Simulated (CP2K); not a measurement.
# Inner-shell spectrum of ethynylacetonitrile, part 3 of 3

Aim: the absorption lines of gas-phase ethynylacetonitrile (C K and N K edges), atom by atom, and how they depend on functional, basis and the core-level correction.

CP2K 2026.2; core excitations of ethynylacetonitrile by linear-response TDDFT with core-valence separation.

So far. Step 7 (Another functional, C K edge): Against PBEh(45%) in aug-cc-pVDZ, the leading lines move by +4.00 eV (C1, to 286.04), +4.00 eV (C2, to 286.36), +4.66 eV (C3, to 290.11) and +3.84 eV (C4, to 286.44); the strength of C1's goes from 0.0488 to 0.0571. Step 8 (Another functional, N K edge): For N5 the rule picks another line of the list in the two runs, so no shift is given.

## 9. GW2X on another functional, C K edge

Level of this step: core excitations by linear-response TDDFT with core-valence separation, all-electron GAPW, PBEh(60%), GW2X correction of the core level (CP2K).

Changed: functional from PBEh(45%) to PBEh(60%) and GW2X switched on. The orbitals of the earlier run with this functional and basis are copied in, so most of the SCF is skipped.

The input, run.inp:

```
&GLOBAL
  PROJECT mol
  RUN_TYPE ENERGY
  PRINT_LEVEL LOW
  PREFERRED_DIAG_LIBRARY SCALAPACK
&END GLOBAL
&FORCE_EVAL
  &DFT
    BASIS_SET_FILE_NAME EMSL_BASIS_SETS
    POTENTIAL_FILE_NAME POTENTIAL
    AUTO_BASIS RI_XAS MEDIUM
    CHARGE 0
    &MGRID
      CUTOFF 300
      REL_CUTOFF 50
      NGRIDS 5
    &END MGRID
    &QS
      METHOD GAPW
    &END QS
    &POISSON
      PERIODIC NONE
      PSOLVER WAVELET
    &END POISSON
    &SCF
      SCF_GUESS RESTART
      EPS_SCF 1.0E-07
      MAX_SCF 60
    &END SCF
    &XC
      &XC_FUNCTIONAL
        &HYB_GGA_XC_PBEH
          _BETA 0.60
        &END HYB_GGA_XC_PBEH
      &END XC_FUNCTIONAL
      &HF
        FRACTION 0.6
        &MEMORY
          MAX_MEMORY 4800
        &END MEMORY
      &END HF
    &END XC
    &XAS_TDP
      &DONOR_STATES
        DEFINE_EXCITED BY_INDEX
        ATOM_LIST 1 2 3 4
        STATE_TYPES 1s 1s 1s 1s
        N_SEARCH 5
        LOCALIZE
      &END DONOR_STATES
      TAMM_DANCOFF T
      N_EXCITED 30
      GRID C 150 200
      &KERNEL
        RI_REGION 3
        &XC_FUNCTIONAL
          &HYB_GGA_XC_PBEH
            _BETA 0.60
          &END HYB_GGA_XC_PBEH
        &END XC_FUNCTIONAL
        &EXACT_EXCHANGE
          FRACTION 0.6
        &END EXACT_EXCHANGE
      &END KERNEL
      &GW2X
      &END GW2X
    &END XAS_TDP
    &LOCALIZE
    &END LOCALIZE
  &END DFT
  &SUBSYS
    &CELL
      ABC 14 14 14
      PERIODIC NONE
    &END CELL
    &TOPOLOGY
      &CENTER_COORDINATES
      &END CENTER_COORDINATES
    &END TOPOLOGY
    &COORD
      C     1.984150   -0.006667   -0.374647
      C     0.822695   -0.177981   -0.085699
      C    -0.574829   -0.403512    0.279670
      C    -1.452613    0.730340   -0.034559
      N    -2.169333    1.614804   -0.272267
      H     3.010281    0.150511   -0.634157
      H    -0.655247   -0.611846    1.359680
      H    -0.965105   -1.295647   -0.238020
    &END COORD
    &KIND C
      BASIS_SET aug-cc-pVDZ
      POTENTIAL ALL
    &END KIND
    &KIND N
      BASIS_SET aug-cc-pVDZ
      POTENTIAL ALL
    &END KIND
    &KIND H
      BASIS_SET aug-cc-pVDZ
      POTENTIAL ALL
    &END KIND
  &END SUBSYS
&END FORCE_EVAL
```

Command:

```sh
$ OMP_NUM_THREADS=2 cp2k.psmp -i run.inp -o run.out
```

Numbers of over 12 decimals in the logs are rounded to 6 here.

The program printed:

```text
 [... SCF ...]
 Total energy:                                              -208.673776
 [...]
  # Start of calculations for donor state of type 1s for atom   2 of kind C
    The following localized MO(s) have been associated with the donor state(s)
    based on the overlap with the components of a minimal STO basis:
                                             Spin   MO index     overlap(sum)
                                                1          4          0.98651
[...]
4                        0.000001
      Final GW2X shift for this donor MO (eV):   1.194264
    Calculations done:
    First singlet XAS excitation energy (eV):                287.632476
    Ionization potentials for XPS (GW2X):                    294.351816
  !===========================================================================!
  !     End of TDDFPT driven X-rays absorption spectroscopy calculations      !
  !===========================================================================!
 ENERGY| Total FORCE_EVAL ( QS ) energy [hartree]           -207.604272
```

Elapsed: 28 s, on 2 threads of Arm Neoverse V2, shared host; peak memory 1.7 GiB.

The closing ENERGY line (-207.604 Ha) differs from the SCF total energy (-208.674 Ha); it is printed after the GW2X step and isn't used here.

Against PBEh(45%) in aug-cc-pVDZ, the leading lines move by +4.83 eV (C1, to 286.87), +4.49 eV (C2, to 286.85), +5.55 eV (C3, to 291.00) and +5.03 eV (C4, to 287.63).

```csv
atom,GW2X shift (eV),core ionisation energy (eV),leading line (eV),term value (eV)
C1,0.83,293.04,286.87,6.17
C2,0.49,293.02,286.85,6.17
C3,0.88,294.89,291.00,3.89
C4,1.19,294.35,287.63,6.72
```

## 10. Another basis, N K edge

Changed: basis from aug-cc-pVDZ to pc-2.

The input, run.inp:

```
&GLOBAL
  PROJECT mol
  RUN_TYPE ENERGY
  PRINT_LEVEL LOW
  PREFERRED_DIAG_LIBRARY SCALAPACK
&END GLOBAL
&FORCE_EVAL
  &DFT
    BASIS_SET_FILE_NAME EMSL_BASIS_SETS
    POTENTIAL_FILE_NAME POTENTIAL
    AUTO_BASIS RI_XAS MEDIUM
    CHARGE 0
    &MGRID
      CUTOFF 300
      REL_CUTOFF 50
      NGRIDS 5
    &END MGRID
    &QS
      METHOD GAPW
    &END QS
    &POISSON
      PERIODIC NONE
      PSOLVER WAVELET
    &END POISSON
    &SCF
      SCF_GUESS ATOMIC
      EPS_SCF 1.0E-07
      MAX_SCF 60
    &END SCF
    &XC
      &XC_FUNCTIONAL
        &HYB_GGA_XC_PBEH
          _BETA 0.45
        &END HYB_GGA_XC_PBEH
      &END XC_FUNCTIONAL
      &HF
        FRACTION 0.45
        &MEMORY
          MAX_MEMORY 4800
        &END MEMORY
      &END HF
    &END XC
    &XAS_TDP
      &DONOR_STATES
        DEFINE_EXCITED BY_INDEX
        ATOM_LIST 5
        STATE_TYPES 1s
        N_SEARCH 5
        LOCALIZE
      &END DONOR_STATES
      TAMM_DANCOFF T
      N_EXCITED 30
      GRID N 150 200
      &KERNEL
        RI_REGION 3
        &XC_FUNCTIONAL
          &HYB_GGA_XC_PBEH
            _BETA 0.45
          &END HYB_GGA_XC_PBEH
        &END XC_FUNCTIONAL
        &EXACT_EXCHANGE
          FRACTION 0.45
        &END EXACT_EXCHANGE
      &END KERNEL
    &END XAS_TDP
    &LOCALIZE
    &END LOCALIZE
  &END DFT
  &SUBSYS
    &CELL
      ABC 14 14 14
      PERIODIC NONE
    &END CELL
    &TOPOLOGY
      &CENTER_COORDINATES
      &END CENTER_COORDINATES
    &END TOPOLOGY
    &COORD
      C     1.984150   -0.006667   -0.374647
      C     0.822695   -0.177981   -0.085699
      C    -0.574829   -0.403512    0.279670
      C    -1.452613    0.730340   -0.034559
      N    -2.169333    1.614804   -0.272267
      H     3.010281    0.150511   -0.634157
      H    -0.655247   -0.611846    1.359680
      H    -0.965105   -1.295647   -0.238020
    &END COORD
    &KIND C
      BASIS_SET pc-2
      POTENTIAL ALL
    &END KIND
    &KIND N
      BASIS_SET pc-2
      POTENTIAL ALL
    &END KIND
    &KIND H
      BASIS_SET pc-2
      POTENTIAL ALL
    &END KIND
  &END SUBSYS
&END FORCE_EVAL
```

The program printed:

```text
 [... SCF ...]
 Total energy:                                              -208.714736
 [...]
  # Start of calculations for donor state of type 1s for atom   5 of kind N
    The following localized MO(s) have been associated with the donor state(s)
    based on the overlap with the components of a minimal STO basis:
                                             Spin   MO index     overlap(sum)
                                                1          1          0.99878
    The next best overlap for spin 1 is 0.00000 for MO with index    1
    Mulliken population analysis retricted to the associated MO(s) yields:
                                                  Spin  MO index     charge
                                                     1         1      0.999
    Calculations done:
    First singlet XAS excitation energy (eV):                395.197817
  !===========================================================================!
  !     End of TDDFPT driven X-rays absorption spectroscopy calculations      !
  !===========================================================================!
 ENERGY| Total FORCE_EVAL ( QS ) energy [hartree]           -208.714736
```

It took 65 s on 2 threads; peak memory 2.1 GiB; 1.8 min of CPU time.

Against PBEh(45%) in aug-cc-pVDZ, the leading line moves by -0.49 eV, to 395.20 eV; the strength of N5's goes from 0.0551 to 0.0581.

```csv
atom,energy (eV),states,"strength, one atom"
N5 (bonded to C),395.20,1,0.0581
,395.34,1,0.0579
,399.06,1,0.0022
,399.83,1,0.0030
```

## 11. Another basis, C K edge

Changed: basis from aug-cc-pVDZ to aug-pc-1.

The input, run.inp:

```
&GLOBAL
  PROJECT mol
  RUN_TYPE ENERGY
  PRINT_LEVEL LOW
  PREFERRED_DIAG_LIBRARY SCALAPACK
&END GLOBAL
&FORCE_EVAL
  &DFT
    BASIS_SET_FILE_NAME EMSL_BASIS_SETS
    POTENTIAL_FILE_NAME POTENTIAL
    AUTO_BASIS RI_XAS MEDIUM
    CHARGE 0
    &MGRID
      CUTOFF 300
      REL_CUTOFF 50
      NGRIDS 5
    &END MGRID
    &QS
      METHOD GAPW
    &END QS
    &POISSON
      PERIODIC NONE
      PSOLVER WAVELET
    &END POISSON
    &SCF
      SCF_GUESS ATOMIC
      EPS_SCF 1.0E-07
      MAX_SCF 60
    &END SCF
    &XC
      &XC_FUNCTIONAL
        &HYB_GGA_XC_PBEH
          _BETA 0.45
        &END HYB_GGA_XC_PBEH
      &END XC_FUNCTIONAL
      &HF
        FRACTION 0.45
        &MEMORY
          MAX_MEMORY 4800
        &END MEMORY
      &END HF
    &END XC
    &XAS_TDP
      &DONOR_STATES
        DEFINE_EXCITED BY_INDEX
        ATOM_LIST 1 2 3 4
        STATE_TYPES 1s 1s 1s 1s
        N_SEARCH 5
        LOCALIZE
      &END DONOR_STATES
      TAMM_DANCOFF T
      N_EXCITED 30
      GRID C 150 200
      &KERNEL
        RI_REGION 3
        &XC_FUNCTIONAL
          &HYB_GGA_XC_PBEH
            _BETA 0.45
          &END HYB_GGA_XC_PBEH
        &END XC_FUNCTIONAL
        &EXACT_EXCHANGE
          FRACTION 0.45
        &END EXACT_EXCHANGE
      &END KERNEL
    &END XAS_TDP
    &LOCALIZE
    &END LOCALIZE
  &END DFT
  &SUBSYS
    &CELL
      ABC 14 14 14
      PERIODIC NONE
    &END CELL
    &TOPOLOGY
      &CENTER_COORDINATES
      &END CENTER_COORDINATES
    &END TOPOLOGY
    &COORD
      C     1.984150   -0.006667   -0.374647
      C     0.822695   -0.177981   -0.085699
      C    -0.574829   -0.403512    0.279670
      C    -1.452613    0.730340   -0.034559
      N    -2.169333    1.614804   -0.272267
      H     3.010281    0.150511   -0.634157
      H    -0.655247   -0.611846    1.359680
      H    -0.965105   -1.295647   -0.238020
    &END COORD
    &KIND C
      BASIS_SET aug-pc-1
      POTENTIAL ALL
    &END KIND
    &KIND N
      BASIS_SET aug-pc-1
      POTENTIAL ALL
    &END KIND
    &KIND H
      BASIS_SET aug-pc-1
      POTENTIAL ALL
    &END KIND
  &END SUBSYS
&END FORCE_EVAL
```

The program printed:

```text
 [... SCF ...]
 Total energy:                                              -208.605909
 [...]
  # Start of calculations for donor state of type 1s for atom   2 of kind C
    The following localized MO(s) have been associated with the donor state(s)
    based on the overlap with the components of a minimal STO basis:
                                             Spin   MO index     overlap(sum)
                                                1          4          0.99024
[...]
Mulliken population analysis retricted to the associated MO(s) yields:
                                                  Spin  MO index     charge
                                                     1         3      0.993
    Calculations done:
    First singlet XAS excitation energy (eV):                282.294590
  !===========================================================================!
  !     End of TDDFPT driven X-rays absorption spectroscopy calculations      !
  !===========================================================================!
 ENERGY| Total FORCE_EVAL ( QS ) energy [hartree]           -208.605909
```

The job ended after 71 s (2 threads; peak memory 1.8 GiB; 2 min of CPU time).

Against PBEh(45%) in aug-cc-pVDZ, the leading lines move by -0.27 eV (C1, to 281.77), -0.30 eV (C2, to 282.06), -0.26 eV (C3, to 285.19) and -0.30 eV (C4, to 282.30).

```csv
atom,energy (eV),states,"strength, one atom"
C1 (bonded to C and H),281.77,1,0.0507
,281.96,1,0.0498
,284.33,1,0.0032
,284.72,1,0.0076
C2 (bonded to 2 C),282.06,1,0.0513
,282.14,1,0.0537
,285.20,1,0.0106
,286.27,1,0.0033
C3 (bonded to 2 C and 2 H),285.19,1,0.0081
,285.27,1,0.0134
,285.74,1,0.0022
,286.16,1,0.0111
C4 (bonded to C and N),282.30,1,0.0576
,282.38,1,0.0596
,284.95,1,0.0019
,285.63,1,0.0091
```

## 12. The C K edge level by level

```csv
level,exact exchange (%),C1 (eV),C2 (eV),C3 (eV),C4 (eV)
PBEh(45%),45,282.04,282.36,285.45,282.60
PBEh(60%),60,286.04,286.36,290.11,286.44
PBEh(45%) + GW2X,45,288.30,288.28,291.73,289.19
PBEh(60%) + GW2X,60,286.87,286.85,291.00,287.63
```

Leading lines.

## 13. The N K edge level by level

```csv
level,exact exchange (%),N5 (eV)
PBE,0,381.10*
PBEh(45%),45,395.69
PBEh(45%) + GW2X,45,401.27
```

Leading lines; a star marks one with a weaker line over the strength cut below it.

## 14. Results

| Quantity | Value |
| --- | --- |
| C 1s ionisation energy, PBEh(45%) + GW2X | C1 292.91, C2 292.89, C3 294.72 and C4 294.16 eV |
| N 1s ionisation energy, PBEh(45%) + GW2X | N5 406.51 eV |
| C K edge, leading lines, PBEh(45%) + GW2X | C1 288.30 eV, C2 288.28 eV, C3 291.73 eV and C4 289.19 eV |
| N K edge, leading lines, PBEh(45%) + GW2X | N5 401.27 eV |

In words: With GW2X the ionisation energy of C1 follows the functional less (292.91 and 293.04 eV) than the term value does (4.61 and 6.17 eV). At the C K edge the leading line of C1 moves from 282.0 eV (PBEh(45%)) to 286.0 eV (PBEh(60%)); with GW2X it lies at 288.3 eV (PBEh(45%)) and 286.9 eV (PBEh(60%)). At PBEh(45%) + GW2X the leading lines run from C2 (bonded to 2 C) to C3 (bonded to 2 C and 2 H) over 3.45 eV. Lines are vertical, at one geometry, with no vibrational structure. GW2X ionisation energies and lines can be off by 1 to 2 eV either way, and a good line position may hide errors that cancel. These values hold no scalar relativity, about 0.1 eV for C 1s. Rydberg lines, and the discretised continuum above threshold, depend on the basis and the box.

[Banner, clock and machine lines of the logs are left out without a mark of their own.]

[Logs are printed without paths, hosts, clocks, repeated set-up lines and the standing remarks that a program may print on its own settings, such as how far it seeks lower states.]

[Hosts, paths, dates, database ids (printed as entryN), source tags and the programs' standing remarks are cut or masked in the printed files.]
